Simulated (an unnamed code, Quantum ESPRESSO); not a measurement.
# Screening and band shifts of 1T-SnI2, 1 layer, part 2 of 5

How does 1T-SnI2, 1 layer respond to a gate-like field without added charge?

Quantum ESPRESSO 7.5; plane-wave DFT, LDA, GBRV ultrasoft pseudopotentials; geometry and cross-check by the unnamed code with PAW datasets.

So far: The structure; Geometry from the unnamed code.

## Step 3: SCF with pw.x: no field

The zero-field run is the reference. tefield and dipfield are on already, so that all runs share k-points and boundary.

Level of this step: plane-wave DFT, LDA, GBRV ultrasoft pseudopotentials (Quantum ESPRESSO 7.5).

f0.in reads:

```
&control
  prefix = 'f0'
  outdir = './out'
  pseudo_dir = './pseudo'
  calculation = 'scf'
  tprnfor = .true.
  tefield = .true.
  dipfield = .true.
/
&system
  ibrav = 0
  nat = 3
  ntyp = 2
  ecutwfc = 40
  ecutrho = 200
  occupations = 'smearing'
  smearing = 'fd'
  degauss = 0.004
  edir = 3
  emaxpos = 0.97
  eopreg = 0.04
  eamp = 0.0
/
&electrons
  conv_thr = 1e-09
  mixing_beta = 0.4
  electron_maxstep = 120
  mixing_mode = 'plain'
/
ATOMIC_SPECIES
  I   126.9045  i_lda_v1.uspp.F.UPF
  Sn  118.7100  sn_lda_v1.4.uspp.F.UPF
CELL_PARAMETERS angstrom
  4.58113502946374 -0.00000000000000 0.00000000000000
  -2.29056751473187 3.96737931368238 -0.00000000000000
  0.00000000000000 0.00000000000000 18.78885438200000
ATOMIC_POSITIONS crystal
  I   0.666666666667 0.333333333333 0.401924135219
  Sn  0.000000000000 -0.000000000000 0.500000036772
  I   0.333333333333 0.666666666667 0.598075828009
K_POINTS automatic
  6 6 1 0 0 0
```

On the command line:

```
$ OMP_NUM_THREADS=1 mpirun -n 4 pw.x -nk 2 -in f0.in > f0.out
```

Log:

```text
Program PWSCF v.7.5 starts
[citation notice left out]

     Parallel version (MPI & OpenMP), running on       4 processor cores
     Number of MPI processes:                 4
     Threads/MPI process:                     1

     MPI processes distributed on     1 nodes
[...]
Current dimensions of program PWSCF are:
     Max number of different atomic species (ntypx) = 10
     Max number of k-points (npk) =  40000
     Max angular momentum in pseudopotentials (lmaxx) =  4
     Presently no symmetry can be used with electric field

     K-points division:     npool     =       2
     R & G space division:  proc/nbgrp/npool/nimage =       2
     Subspace diagonalization in iterative solution of the eigenvalue problem:
     a serial algorithm will be used

     Parallelization info
     --------------------
     sticks:   dense  smooth     PW     G-vecs:    dense   smooth      PW
     Min         519     411    126                55113    39387    6812
     Max         520     412    127                55116    39398    6827
     Sum        1039     823    253               110229    78785   13639

     Using Slab Decomposition

     bravais-lattice index     =            0
     lattice parameter (alat)  =       8.6571  a.u.
     unit-cell volume          =    2304.4841 (a.u.)^3
     number of atoms/cell      =            3
     number of atomic types    =            2
     number of electrons       =        28.00
     number of Kohn-Sham states=           18
     kinetic-energy cutoff     =      40.0000  Ry
     charge density cutoff     =     200.0000  Ry
     scf convergence threshold =      1.0E-09
     mixing beta               =       0.4000
     number of iterations used =            8  plain     mixing
     Exchange-correlation=  SLA  PZ   NOGX NOGC
                           (   1   1   0   0   0   0   0)

     celldm(1)=   8.657091  celldm(2)=   0.000000  celldm(3)=   0.000000
     celldm(4)=   0.000000  celldm(5)=   0.000000  celldm(6)=   0.000000

     crystal axes: (cart. coord. in units of alat)
               a(1) = (   1.000000  -0.000000   0.000000 )
               a(2) = (  -0.500000   0.866025  -0.000000 )
               a(3) = (   0.000000   0.000000   4.101354 )

     reciprocal axes: (cart. coord. in units 2 pi/alat)
               b(1) = (  1.000000  0.577350 -0.000000 )
               b(2) = (  0.000000  1.154701 -0.000000 )
               b(3) = (  0.000000  0.000000  0.243822 )

     PseudoPot. # 1 for I  read from file:
     ./pseudo/i_lda_v1.uspp.F.UPF
     Pseudo is Ultrasoft + core correction, Zval =  7.0
     Generated by new atomic code, or converted to UPF format
     Using radial grid of  893 points,  6 beta functions with:
                l(1) =   0
                l(2) =   0
                l(3) =   1
                l(4) =   1
                l(5) =   2
                l(6) =   2
     Q(r) pseudized with  8 coefficients,  rinner =    1.500   1.500   1.500
                                                       1.500   1.500

     PseudoPot. # 2 for Sn read from file:
     ./pseudo/sn_lda_v1.4.uspp.F.UPF
     Pseudo is Ultrasoft + core correction, Zval = 14.0
     Generated by new atomic code, or converted to UPF format
     Using radial grid of  891 points,  6 beta functions with:
                l(1) =   0
                l(2) =   0
                l(3) =   1
                l(4) =   1
                l(5) =   2
                l(6) =   2
     Q(r) pseudized with  8 coefficients,  rinner =    1.350   1.350   1.350
                                                       1.350   1.350

     atomic species   valence    mass     pseudopotential
     I                 7.00   126.90450     I ( 1.00)
     Sn               14.00   118.71000     Sn( 1.00)

     No symmetry found

   Cartesian axes

     site n.     atom                  positions (alat units)
         1        I      tau(   1) = (   0.5000000   0.2886751   1.6484330  )
         2        Sn     tau(   2) = (   0.0000000   0.0000000   2.0506769  )
         3        I      tau(   3) = (  -0.0000000   0.5773503   2.4529204  )

     number of k points=    20  Fermi-Dirac smearing, width (Ry)=  0.0040
                       cart. coord. in units 2pi/alat
        k(    1) = (   0.0000000   0.0000000   0.0000000), wk =   0.0555556
        k(    2) = (   0.0000000   0.1924501   0.0000000), wk =   0.1111111
        k(    3) = (   0.0000000   0.3849002   0.0000000), wk =   0.1111111
        k(    4) = (   0.0000000  -0.5773503   0.0000000), wk =   0.0555556
        k(    5) = (   0.1666667   0.0962250   0.0000000), wk =   0.1111111
        k(    6) = (   0.1666667   0.2886751   0.0000000), wk =   0.1111111
        k(    7) = (   0.1666667   0.4811252   0.0000000), wk =   0.1111111
        k(    8) = (   0.1666667  -0.4811252   0.0000000), wk =   0.1111111
        k(    9) = (   0.1666667  -0.2886751   0.0000000), wk =   0.1111111
        k(   10) = (   0.1666667  -0.0962250   0.0000000), wk =   0.1111111
[...]
k(   20) = (  -0.5000000  -0.8660254   0.0000000), wk =   0.0555556

     Dense  grid:   110229 G-vectors     FFT dimensions: (  40,  40, 160)

     Smooth grid:    78785 G-vectors     FFT dimensions: (  36,  36, 144)

     Check: negative core charge=   -0.000002

     Initial potential from superposition of free atoms

     starting charge      26.9998, renormalised to      28.0000

     negative rho (up, down):  2.305E-04 0.000E+00

     Adding external electric field

     Computed dipole along edir(3) :
        Dipole                0.0000 Ry au,          0.0000 Debye
        Dipole field          0.0000 Ry au,

        Potential amp.       -0.0000 Ry
        Total length         34.0856 bohr

     Starting wfcs are   17 randomized atomic wfcs +    1 random wfcs

     Self-consistent Calculation

     iteration #  1     ecut=    40.00 Ry     beta= 0.40
     Davidson diagonalization with overlap
     ethr =  1.00E-02,  avg # of iterations =  5.4

     negative rho (up, down):  1.357E-04 0.000E+00

     Adding external electric field

     Computed dipole along edir(3) :
        Dipole               -0.0004 Ry au,         -0.0009 Debye
        Dipole field         -0.0000 Ry au,

        Potential amp.        0.0001 Ry
        Total length         34.0856 bohr

     total energy              =    -288.33946777 Ry
     estimated scf accuracy    <       0.28182780 Ry

     iteration #  2     ecut=    40.00 Ry     beta= 0.40
[...]
negative rho (up, down):  1.017E-04 0.000E+00

[...]
Dipole                0.0013 Ry au,          0.0033 Debye
[...]
total energy              =    -288.35759462 Ry
     estimated scf accuracy    <       0.03121962 Ry

     iteration #  3     ecut=    40.00 Ry     beta= 0.40
[...]
c_bands:  1 eigenvalues not converged
[...]
negative rho (up, down):  8.389E-05 0.000E+00

[...]
Dipole               -0.0024 Ry au,         -0.0061 Debye
[...]
total energy              =    -288.36588944 Ry
     estimated scf accuracy    <       0.00301250 Ry

     iteration #  4     ecut=    40.00 Ry     beta= 0.40
[...]
negative rho (up, down):  8.568E-05 0.000E+00

[...]
Dipole                0.0095 Ry au,          0.0243 Debye
[...]
total energy              =    -288.36592789 Ry
     estimated scf accuracy    <       0.00085264 Ry

     iteration #  5     ecut=    40.00 Ry     beta= 0.40
[...]
negative rho (up, down):  8.316E-05 0.000E+00

[...]
Dipole               -0.0044 Ry au,         -0.0113 Debye
[...]
total energy              =    -288.36605741 Ry
     estimated scf accuracy    <       0.00033553 Ry

     iteration #  6     ecut=    40.00 Ry     beta= 0.40
[...]
negative rho (up, down):  8.537E-05 0.000E+00

[...]
Dipole               -0.0002 Ry au,         -0.0005 Debye
[...]
total energy              =    -288.36603203 Ry
     estimated scf accuracy    <       0.00010013 Ry

     iteration #  7     ecut=    40.00 Ry     beta= 0.40
[...]
negative rho (up, down):  8.478E-05 0.000E+00

[...]
Dipole               -0.0001 Ry au,         -0.0004 Debye
[...]
total energy              =    -288.36605555 Ry
     estimated scf accuracy    <       0.00015568 Ry

     iteration #  8     ecut=    40.00 Ry     beta= 0.40
[...]
negative rho (up, down):  8.505E-05 0.000E+00

[...]
Dipole                0.0000 Ry au,          0.0001 Debye
[...]
total energy              =    -288.36606072 Ry
     estimated scf accuracy    <       0.00001812 Ry

     iteration #  9     ecut=    40.00 Ry     beta= 0.40
[...]
negative rho (up, down):  8.535E-05 0.000E+00

[...]
Dipole                0.0000 Ry au,          0.0001 Debye
[...]
total energy              =    -288.36606706 Ry
     estimated scf accuracy    <       0.00000010 Ry

     iteration # 10     ecut=    40.00 Ry     beta= 0.40
[...]
negative rho (up, down):  8.557E-05 0.000E+00

[...]
Dipole                0.0000 Ry au,          0.0000 Debye
[...]
total energy              =    -288.36606741 Ry
     estimated scf accuracy    <       0.00000019 Ry

     iteration # 11     ecut=    40.00 Ry     beta= 0.40
[...]
negative rho (up, down):  8.573E-05 0.000E+00

[...]
Dipole                0.0000 Ry au,          0.0000 Debye
[...]
total energy              =    -288.36606738 Ry
     estimated scf accuracy    <       0.00000006 Ry

     iteration # 12     ecut=    40.00 Ry     beta= 0.40
[...]
negative rho (up, down):  8.582E-05 0.000E+00

[...]
Dipole                0.0000 Ry au,          0.0000 Debye
[...]
total energy              =    -288.36606739 Ry
     estimated scf accuracy    <          1.4E-09 Ry

     iteration # 13     ecut=    40.00 Ry     beta= 0.40
[...]
negative rho (up, down):  8.596E-05 0.000E+00

[...]
Dipole                0.0000 Ry au,          0.0000 Debye
[...]
End of self-consistent calculation

          k = 0.0000 0.0000 0.0000 (  9833 PWs)   bands (ev):

   -23.4316 -23.4316 -23.4288 -23.4252 -23.4252 -14.8616 -14.4515  -8.5897
    -4.1002  -3.8951  -3.8951  -3.7090  -3.7090  -3.2069  -0.8778   0.0630
     0.0630   2.6407

          k = 0.0000 0.1925 0.0000 (  9869 PWs)   bands (ev):

   -23.4332 -23.4311 -23.4280 -23.4254 -23.4244 -14.7674 -14.4038  -8.6731
    -4.7557  -4.2685  -4.2291  -4.0224  -3.6577  -2.8255  -0.3656   0.2284
     0.3103   2.9885

          k = 0.0000 0.3849 0.0000 (  9849 PWs)   bands (ev):

   -23.4367 -23.4306 -23.4275 -23.4246 -23.4222 -14.5492 -14.3182  -8.9160
    -5.6298  -4.7688  -4.6371  -3.9521  -3.7469  -3.1351  -0.1037   0.6568
     0.9147   2.6378

          k = 0.0000-0.5774 0.0000 (  9860 PWs)   bands (ev):

   -23.4384 -23.4306 -23.4277 -23.4238 -23.4210 -14.4024 -14.3013  -9.0765
    -5.9584  -4.8436  -4.7997  -3.9545  -3.8072  -3.4032  -0.0317   0.7624
     0.9990   2.3708

          k = 0.1667 0.0962 0.0000 (  9869 PWs)   bands (ev):

   -23.4332 -23.4311 -23.4280 -23.4254 -23.4244 -14.7674 -14.4038  -8.6731
    -4.7557  -4.2685  -4.2291  -4.0224  -3.6577  -2.8255  -0.3656   0.2284
     0.3103   2.9887

          k = 0.1667 0.2887 0.0000 (  9855 PWs)   bands (ev):

   -23.4352 -23.4313 -23.4270 -23.4255 -23.4229 -14.6101 -14.3362  -8.8383
    -5.2324  -5.0862  -4.3781  -4.0419  -3.8306  -2.8191   0.1343   0.4026
     0.7275   3.0919

[...]
the Fermi energy is    -1.7812 ev

!    total energy              =    -288.36606739 Ry
     estimated scf accuracy    <          2.2E-10 Ry
     smearing contrib. (-TS)   =      -0.00000000 Ry
     internal energy E=F+TS    =    -288.36606739 Ry

     The total energy is F=E-TS. E is the sum of the following terms:
     one-electron contribution =    -570.87188563 Ry
     hartree contribution      =     292.53532429 Ry
     xc contribution           =    -137.10429304 Ry
     ewald contribution        =     127.07478699 Ry
     electric field correction =       0.00000000 Ry

     convergence has been achieved in  13 iterations

     negative rho (up, down):  8.596E-05 0.000E+00

     Forces acting on atoms (cartesian axes, Ry/au):

     atom    1 type  1   force =    -0.00000006   -0.00000010    0.01479612
     atom    2 type  2   force =     0.00000006    0.00000015    0.00000662
     atom    3 type  1   force =     0.00000000   -0.00000005   -0.01480273

     Total force =     0.020930     Total SCF correction =     0.000014

[...]
=------------------------------------------------------------------------------=
   JOB DONE.
=------------------------------------------------------------------------------=
```

Hardware: 4 MPI ranks of Arm Neoverse V1, shared host.

This step gave:

| Item | Value |
| --- | --- |
| free energy | -3923.4202 eV |
| Fermi energy | -1.781 eV |
| dipole along the normal | 0 e·Å |
| valence top, on the run's zero | -2.819 eV |
| conduction bottom, on the run's zero | -0.8778 eV |
| gap by band count | 1.941 eV |

The run needed 13 iterations to bring the estimated error under 1e-09 Ry; the largest force on any atom, held or free, is 0.38 eV/Å.

## Step 4: Electrostatic potential

The vacuum level is read from the electrostatic potential (plot_num = 11), averaged over planes.

f0.pot.in reads:

```
&inputpp
  prefix = 'f0'
  outdir = './out'
  filplot = 'f0.pot.dat'
  plot_num = 11
/
```

On the command line:

```
$ OMP_NUM_THREADS=1 mpirun -n 4 pp.x -in f0.pot.in > f0.pot.out
```

Read from the output:

| Item | Value |
| --- | --- |
| slope of the potential above | 4.45e-5 eV/Å |
| upper vacuum line continued to the top atoms, over the valence top | 6.296 eV |
| slope of the potential below | -2.81e-5 eV/Å |
| lower vacuum line continued to the bottom atoms, over the valence top | 6.296 eV |
| vacuum level at the upper face over the valence top of the mesh | 6.296 eV |
| vacuum level at the lower face over the valence top of the mesh | 6.296 eV |

The vacuum is flat to 0.1 meV/Å, so its level is well defined. Inside the slab the curve depends on the local part of the pseudopotentials; only the vacuum level has a meaning of its own.

(Part 2 of 5 ends here.)

[Logs are printed without paths, hosts, clocks, repeated set-up lines and the standing remarks that a program may print on its own settings, such as how far it seeks lower states.]

[Hosts, paths, dates, database ids (printed as entryN), source tags and the programs' standing remarks are cut or masked in the printed files.]

[Maps of the electrostatic potential energy from the unnamed code leave out the sawtooth potential of an applied field or a dipole correction, so their vacuum need not be flat; planar profiles and work functions include it.]
